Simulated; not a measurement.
# Calculated records

Lattice dynamics of LiMgBr3 (model cell, started as cubic perovskite with Mg in the octahedra). It takes space group Pm-3m (No. 221, cubic). The conventional cell has a = 5.212 Å, b = 5.212 Å, c = 5.212 Å, α = 90.00°, β = 90.00°, γ = 90.00°. Li has 12 Br at 3.69 Å nearest. Mg has 6 Br at 2.61 Å nearest. Nearest to Br lie 2 Mg at 2.61 Å. Farther neighbours and most contacts between anions are not listed. The calculation used DFT PBEsol, scalar-relativistic, plane waves, PAW; PAW set soft_1, with cutoff 420 eV, 6×6×6 k-mesh, 2×2×2 q-mesh, fixed occupations, PAW set soft 1 in one of its runs. The space group (within 0.01 Å) is Pm-3m and the volume per atom is 28.3 Å³. The gap on the k-mesh is 2.87 eV. The highest optical mode at the zone centre (no LO-TO term) is 238 cm⁻¹, the top of the zone-centre spectrum with the field is 308 cm⁻¹ and the lowest optical zone-centre mode is -176 cm⁻¹. The mean high-frequency dielectric constant is 3.30. The largest Born charge (third of the trace) is 2.37 e. The lowest mode on the q mesh (acoustic modes at Γ apart) is -176 cm⁻¹. The highest frequency on the path or at a solved wavevector is 308 cm⁻¹. For “imaginary modes on the 2×2×2 q mesh” the answer is yes. It took 2 runs, 61 s in all on 8 threads of Arm Neoverse V2, shared host (the runs of this entry). Modes are clearly imaginary (beyond 10i cm⁻¹) at 4 of the 4 irreducible wavevectors, most at Γ (175.8i cm⁻¹), so this structure is not a minimum of the energy. Without the field, the optical modes at Γ span -176 to 238 cm⁻¹ (negative means imaginary). The structure was built from a prototype and need not be the compound's stable phase. The program's warnings: vibrations at or below zero. The PAW files were made for PBE and serve the other functionals too. The starting cell was built on a prototype and not taken from a measurement, so the phase need not exist. With the macroscopic field of the longitudinal modes the top of the zone-centre spectrum lies at 308 cm⁻¹, against 238 cm⁻¹ without it. These are harmonic frequencies at zero temperature: anharmonic shifts, linewidths and thermal expansion are left out.

[Hosts, paths, dates, database ids (printed as entryN), source tags and the programs' standing remarks are cut or masked in the printed files.]
